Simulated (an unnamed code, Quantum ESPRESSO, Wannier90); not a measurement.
# Ballistic channels from Wannier functions: zigzag Li chain, bond 2.95 Å, width 1.2 Å, part 5 of 6

How many channels does the wire offer, and does a small Wannier basis get them right? The wire: zigzag Li chain, bond 2.95 Å, width 1.2 Å.

Quantum ESPRESSO 7.5 and Wannier90 3.1.0; plane-wave DFT, PBE, GBRV ultrasoft pseudopotentials; cross-check by the unnamed code with PAW datasets.

So far. Step 6 (Wannier functions and transport, with num_wann = 2): The frozen window can't hold more states than there are functions: narrow it or add projections. Step 9 (Wannier functions and transport): Bands and channels are those of the Wannier model: bands that were not projected, and all outside the frozen window, are missing or only approximate.

### 12. Localisation, bands and conductance, with dist_cutoff = 6.47

Level of this step: maximally localised Wannier functions and ballistic conductance; plane-wave DFT, PBE, GBRV ultrasoft pseudopotentials (Wannier90).

How much does a setting matter? One run is repeated with a change.

Contents of wan_w.win:

```
num_wann = 8
num_bands = 31
num_iter = 200
num_print_cycles = 20
conv_tol = 1e-8
conv_window = 5
guiding_centres = true
dis_num_iter = 1500
dis_conv_tol = 1e-8
dis_win_min = -13.5658
dis_win_max = 17.4342
dis_froz_max = -1.0658
search_shells = 120
fermi_energy = -2.5658

transport = true
transport_mode = bulk
one_dim_axis = z
dist_cutoff = 6.47
dist_cutoff_mode = one_dim
tran_win_min = -4.0
tran_win_max = 2.0
tran_energy_step = 0.02

bands_plot = true
bands_num_points = 96
begin kpoint_path
G 0.0 0.0 0.0 Z 0.0 0.0 0.5
end kpoint_path

begin projections
Li:s;p
end projections

begin unit_cell_cart
ang
  9.0000000000 0.0000000000 0.0000000000
  0.0000000000 8.0000000000 0.0000000000
  0.0000000000 0.0000000000 5.3898051913
end unit_cell_cart

begin atoms_frac
  Li -0.0666666667 0.0000000000 0.0000000000
  Li 0.0666666667 0.0000000000 0.5000000000
end atoms_frac

mp_grid = 1 1 6
begin kpoints
  0.0 0.0 0.0000000000
  0.0 0.0 0.1666666667
  0.0 0.0 0.3333333333
  0.0 0.0 0.5000000000
  0.0 0.0 0.6666666667
  0.0 0.0 0.8333333333
end kpoints
```

The run is started by

```sh
$ OMP_NUM_THREADS=1 wannier90.x wan_w > wan_w.run.log
```

The program printed:

```text
[banner, memory and clock lines left out]
+---------------------------------------------------+
             |                                                   |
             |                   WANNIER90                       |
             |                                                   |
             +---------------------------------------------------+
             |                                                   |
             |        Welcome to the Maximally-Localized         |
             |        Generalized Wannier Functions code         |
             |                             |
             |                                                   |
             |                                                   |
             |  Wannier90 Developer Group:                       |
             |    Giovanni Pizzi    (EPFL)                       |
             |    Valerio Vitale    (Cambridge)                  |
             |    David Vanderbilt  (Rutgers University)         |
             |    Nicola Marzari    (EPFL)                       |
             |    Ivo Souza         (Universidad del Pais Vasco) |
             |    Arash A. Mostofi  (Imperial College London)    |
             |    Jonathan R. Yates (University of Oxford)       |
             |                                                   |
             |  For the full list of Wannier90 3.x authors,      |
             |  please check the code documentation and the      |
             |  README on the GitHub page of the code            |
             |                                                   |
             |                                                   |
             |                                                   |
             |  [ref] "Wannier90 as a community code:            |
             |        new features and applications",            |
             |        165902 (2020).                             |
             |            |
             |                                                   |
             |  in any publications arising from the use of      |
             |                                                   |
             |  [ref] "Maximally Localized Generalised Wannier   |
             |         Functions for Composite Energy Bands"     |
             |         N. Marzari and D. Vanderbilt              |
             |         Phys. Rev. B 56 12847 (1997)              |
             |                                                   |
             |  [ref] "Maximally Localized Wannier Functions     |
             |         for Entangled Energy Bands"               |
             |         I. Souza, N. Marzari and D. Vanderbilt    |
             |         Phys. Rev. B 65 035109 (2001)             |
             |                                                   |
             |                                                   |
             | Copyright (c) 1996-2020                           |
             |        The Wannier90 Developer Group and          |
             |        individual contributors                    |
             |                                                   |
             |      Release: 3.1.0        5th March    2020      |
             |                                                   |
             | This program is free software; you can            |
             | redistribute it and/or modify it under the terms  |
             | of the GNU General Public License as published by |
             | the Free Software Foundation; either version 2 of |
             | the License, or (at your option) any later version|
             |                                                   |
             | This program is distributed in the hope that it   |
             | will be useful, but WITHOUT ANY WARRANTY; without |
             | even the implied warranty of MERCHANTABILITY or   |
             | FITNESS FOR A PARTICULAR PURPOSE. See the GNU     |
             | General Public License for more details.          |
             |                                                   |
             | You should have received a copy of the GNU General|
             | Public License along with this program; if not,   |
             | write to the Free Software Foundation, Inc.,      |
             | 675 Mass Ave, Cambridge, MA 02139, USA.           |
             |                                                   |
             +---------------------------------------------------+
             +---------------------------------------------------+

 ******************************************************************************
 * -> Using CODATA 2006 constant values                                       *
 *    (                      *
 * -> Using Bohr value from CODATA                                            *
 ******************************************************************************

 Running in serial (with parallel executable)

                                    ------
                                    SYSTEM
                                    ------

                              Lattice Vectors (Ang)
                    a_1     9.000000   0.000000   0.000000
                    a_2     0.000000   8.000000   0.000000
                    a_3     0.000000   0.000000   5.389805

                   Unit Cell Volume:     388.06597  (Ang^3)

                        Reciprocal-Space Vectors (Ang^-1)
                    b_1     0.698132   0.000000   0.000000
                    b_2     0.000000   0.785398   0.000000
                    b_3     0.000000   0.000000   1.165754

 *----------------------------------------------------------------------------*
 |   Site       Fractional Coordinate          Cartesian Coordinate (Ang)     |
 +----------------------------------------------------------------------------+
 | Li   1  -0.06667   0.00000   0.00000   |   -0.60000   0.00000   0.00000    |
 | Li   2   0.06667   0.00000   0.50000   |    0.60000   0.00000   2.69490    |
 *----------------------------------------------------------------------------*
                                ------------
                                K-POINT GRID
                                ------------

             Grid size =  1 x  1 x  6      Total points =    6

 *---------------------------------- MAIN ------------------------------------*
 |  Number of Wannier Functions               :                 8             |
 |  Number of Objective Wannier Functions     :                 8             |
 |  Number of input Bloch states              :                31             |
[...]
Cycle:     20
[...]
Sum of centres and spreads (  0.009555, -0.000017, 10.779550 )    23.45636219

     20    -0.148E+00     1.7326703195       23.4563621815       0.78  <-- CONV
        O_D=      0.0211798 O_OD=      6.7002014 O_TOT=     23.4563622 <-- SPRD
 Delta: O_D=  0.6394126E-02 O_OD= -0.1545186E+00 O_TOT= -0.1481245E+00 <-- DLTA
 Cycle:     40
[...]
Sum of centres and spreads (  0.009276,  0.003859, 10.780703 )    21.76246480

     40    -0.579E+00     3.6642902106       21.7624647912       0.79  <-- CONV
        O_D=      0.0137076 O_OD=      5.0137762 O_TOT=     21.7624648 <-- SPRD
 Delta: O_D= -0.2323754E-02 O_OD= -0.5764674E+00 O_TOT= -0.5787912E+00 <-- DLTA
 Cycle:     60
[...]
Sum of centres and spreads (  0.008205,  0.018981, 10.779599 )    20.20159441

     60    -0.622E-03     0.0971896036       20.2015943956       0.80  <-- CONV
        O_D=      0.0061907 O_OD=      3.4604227 O_TOT=     20.2015944 <-- SPRD
 Delta: O_D=  0.1333847E-04 O_OD= -0.6355830E-03 O_TOT= -0.6222445E-03 <-- DLTA
 Cycle:     80
[...]
Sum of centres and spreads ( -0.055868, -0.126183, 10.778848 )    20.11852899

     80    -0.164E+00     2.0762057672       20.1185289730       0.81  <-- CONV
        O_D=      0.0060531 O_OD=      3.3774949 O_TOT=     20.1185290 <-- SPRD
 Delta: O_D= -0.9732978E-02 O_OD= -0.1545104E+00 O_TOT= -0.1642433E+00 <-- DLTA
 Cycle:    100
[...]
Sum of centres and spreads (  0.006095, -0.028357, 10.779599 )    19.30887887

    100    -0.184E-02     0.1686177860       19.3088788587       0.81  <-- CONV
        O_D=      0.0042896 O_OD=      2.5696083 O_TOT=     19.3088789 <-- SPRD
 Delta: O_D= -0.3869680E-03 O_OD= -0.1455671E-02 O_TOT= -0.1842639E-02 <-- DLTA

 Writing checkpoint file wan_w.chk... done

 Cycle:    120
[...]
Sum of centres and spreads (  0.008920, -0.006496, 10.779603 )    19.29346363

    120    -0.182E-03     0.0541894172       19.2934636207       0.82  <-- CONV
        O_D=      0.0040760 O_OD=      2.5544067 O_TOT=     19.2934636 <-- SPRD
 Delta: O_D=  0.2986108E-04 O_OD= -0.2116191E-03 O_TOT= -0.1817580E-03 <-- DLTA
 Cycle:    140
[...]
Sum of centres and spreads (  0.008564, -0.001859, 10.779614 )    19.29243391

    140    -0.120E-04     0.0155657742       19.2924338993       0.83  <-- CONV
        O_D=      0.0040105 O_OD=      2.5534424 O_TOT=     19.2924339 <-- SPRD
 Delta: O_D= -0.4572601E-06 O_OD= -0.1151823E-04 O_TOT= -0.1197549E-04 <-- DLTA
 Cycle:    160
[...]
Sum of centres and spreads (  0.008615, -0.000537, 10.779613 )    19.29236150

    160    -0.848E-06     0.0037805828       19.2923614845       0.84  <-- CONV
        O_D=      0.0040095 O_OD=      2.5533710 O_TOT=     19.2923615 <-- SPRD
 Delta: O_D= -0.3204471E-06 O_OD= -0.5279866E-06 O_TOT= -0.8484337E-06 <-- DLTA
 Cycle:    180
[...]
Sum of centres and spreads (  0.008639, -0.000152, 10.779613 )    19.29235554

    180    -0.648E-07     0.0010597687       19.2923555288       0.84  <-- CONV
        O_D=      0.0040095 O_OD=      2.5533650 O_TOT=     19.2923555 <-- SPRD
 Delta: O_D=  0.7834341E-08 O_OD= -0.7266649E-07 O_TOT= -0.6483214E-07 <-- DLTA
 Cycle:    200
[...]
Sum of centres and spreads (  0.008633, -0.000055, 10.779613 )    19.29235507

    200    -0.614E-08     0.0003375229       19.2923550571       0.85  <-- CONV
        O_D=      0.0040095 O_OD=      2.5533646 O_TOT=     19.2923551 <-- SPRD
 Delta: O_D= -0.2385003E-09 O_OD= -0.5899043E-08 O_TOT= -0.6137544E-08 <-- DLTA

 Writing checkpoint file wan_w.chk... done

             <<<     Delta < 1.000E-08  over  5 iterations     >>>
             <<< Wannierisation convergence criteria satisfied >>>

 Final State
  WF centre and spread    1  ( -0.194443, -0.984105, -0.003986 )     2.38860489
  WF centre and spread    2  ( -1.454468, -0.000015,  0.892699 )     2.43418165
  WF centre and spread    3  ( -1.453411,  0.000092, -0.891938 )     2.43462705
  WF centre and spread    4  ( -0.194076,  0.983872, -0.003887 )     2.38843682
  WF centre and spread    5  (  0.198733,  0.981093,  2.698842 )     2.38824170
  WF centre and spread    6  (  1.454443,  0.000007,  1.801992 )     2.43494323
  WF centre and spread    7  (  1.453408,  0.000075,  3.587003 )     2.43541593
  WF centre and spread    8  (  0.198448, -0.981073,  2.698887 )     2.38790380
  Sum of centres and spreads (  0.008633, -0.000055, 10.779613 )    19.29235507

         Spreads (Ang^2)       Omega I      =    16.734981000
        ================       Omega D      =     0.004009463
                               Omega OD     =     2.553364594
    Final Spread (Ang^2)       Omega Total  =    19.292355057

 Writing checkpoint file wan_w.chk... done

 *---------------------------------------------------------------------------*
 |                               PLOTTING                                    |
 *---------------------------------------------------------------------------*

 Translated centres
    translation centre in fractional coordinate:  0.000000  0.000000  0.250000
  WF centre     1  ( -0.194443, -0.984105, -0.003986 )
  WF centre     2  ( -1.454468, -0.000015,  0.892699 )
  WF centre     3  ( -1.453411,  0.000092, -0.891938 )
  WF centre     4  ( -0.194076,  0.983872, -0.003887 )
  WF centre     5  (  0.198733,  0.981093,  2.698842 )
  WF centre     6  (  1.454443,  0.000007,  1.801992 )
  WF centre     7  (  1.453408,  0.000075,  3.587003 )
  WF centre     8  (  0.198448, -0.981073,  2.698887 )

 Calculating interpolated band-structure

 *---------------------------------------------------------------------------*
 |                              TRANSPORT                                    |
 *---------------------------------------------------------------------------*

 Calculation of Quantum Conductance and DoS: bulk mode

 Maximum imaginary part of the real-space Hamiltonian:     0.004999

     Maximum real part of the real-space Hamiltonian at each lattice point
            Lattice point R           Max |H_ij(R)|
                  -4                     0.000000
                  -3                     0.000000
                  -2                     0.076494
                  -1                     1.261420
                   0                     1.261564
                   1                     1.261420
                   2                     0.076494
                   3                     0.000000
                   4                     0.000000

 Number of unit cells inside the principal layer:     2
 Number of Wannier Functions inside the principal layer:    16

 Calculating quantum conductance and density of states... done

 All done: wannier90 exiting
[key lines of the parts left out:]
|  Fermi energy (eV)                         :            -2.566             |
```

Hardware: 1 MPI rank of Intel Xeon at 2.60GHz (Ice Lake), shared host.

The changed values were drawn from a wide range, not chosen for quality; the comparison shows what they did here together.

The total spread is 19.3 against 19.3 Å². Between −2 and 1.5 eV the channel count differs from the first run's at 2 % of the energies, and at the Fermi level it is 1 against 1. Spreads don't depend on this cutoff; only the transport does.

[end of part 5 of 6]

[Logs are printed without paths, hosts, clocks, repeated set-up lines and the standing remarks that a program may print on its own settings, such as how far it seeks lower states.]

[Hosts, paths, dates, database ids (printed as entryN), source tags and the programs' standing remarks are cut or masked in the printed files.]

[Maps of the electrostatic potential energy from the unnamed code leave out the sawtooth potential of an applied field or a dipole correction, so their vacuum need not be flat; planar profiles and work functions include it.]
